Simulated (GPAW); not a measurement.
## Pb(100): dipole along the normal against field, fitted and tested on a withheld row

System: Pb(100), 8 Pb in the cell. Cell as run: a = 3.500, b = 3.500, c = 33.325 Å, angles 90.0, 90.0, 90.0°, 8 atoms. From the study “A 8-layer slab of Pb(100) in an electric field”.

Method: GPAW, PAW setups; slab in vacuum, relaxation; induced dipole against applied field (GPAW 26.7.0). Settings shared by all rows: cutoff 400 eV. The two faces differ by 0.071 eV, the step that the slab's dipole makes (e p/(ε0 A) gives 0.069 eV), so the dipole layer is needed. The lowest atoms were held at bulk positions, which alone makes the faces unlike. The in-plane lattice was kept as typed, which isn't the functional's own and leaves some strain; spin-orbit coupling and temperature are left out.

Results; the value marked ? is withheld:

| field (V/Å) | dipole along the normal (e·Å) |
| --- | --- |
| -0.2 | -0.2882 |
| -0.1 | -0.1465 |
| -0.05 | -0.0757 |
| 0 | -0.0047 |
| 0.05 | 0.0660 |
| 0.1 | ? |
| 0.2 | 0.2786 |
| 0.3 | 0.4204 |

**Question.** What dipole along the normal should the row at field = 0.1 V/Å hold? Fit a suitable law to the other rows.

**Law.** In a weak field the induced dipole is proportional to the field, so the points should lie on a straight line whose intercept is the permanent dipole. In symbols, p = c0 + c1 F, with dipole along the normal in e·Å.

**Fit.** Least squares on 7 rows: the means are 0.0285714 for F and 0.0357 for the value; the sums about the means are Sxx = 0.179286 and Sxy = 0.254075. So c1 = Sxy/Sxx = 1.41715 and c0 = 0.0357 − c1 × 0.0285714 = -0.00479.

```csv
field (V/Å),computed,fit,computed − fit
-0.2,-0.2882,-0.28822,0.00002
-0.1,-0.1465,-0.14650,0.00001
-0.05,-0.0757,-0.07565,-0.00005
0,-0.0047,-0.00479,0.00009
0.05,0.0660,0.06607,-0.00007
0.2,0.2786,0.27864,-0.00004
0.3,0.4204,0.42035,0.00005
```

The slope, 1.42 e Å²/V, is the response of the cell; times 14.40 eV Å it is a polarisability volume α of 20.4 Å³. Over the cell's area of 12.25 Å², 4πα/A = 20.9 Å, which in a slab model is d (1 − 1/ε).

**Prediction.** At field = 0.1 V/Å the law predicts 0.13693 e·Å. The computed value is 0.1369 e·Å, within one unit of its last digit of the prediction. The row lies between fitted rows, so this is an interpolation. The miss is of the size of the rounding of the printed values.

Wall times in the study that this comes from, which may hold more runs than are used here (GPAW, whole script, PBE, Pb, 8 atoms, k-mesh 9×9, cutoff 400 eV): 8 runs, 9.4 to 23 min each, on 1 thread of Arm Neoverse V2, shared host.

[Logs are printed without paths, hosts, clocks, repeated set-up lines and the standing remarks that a program may print on its own settings, such as how far it seeks lower states.]

[Hosts, paths, dates, database ids (printed as entryN), source tags and the programs' standing remarks are cut or masked in the printed files.]
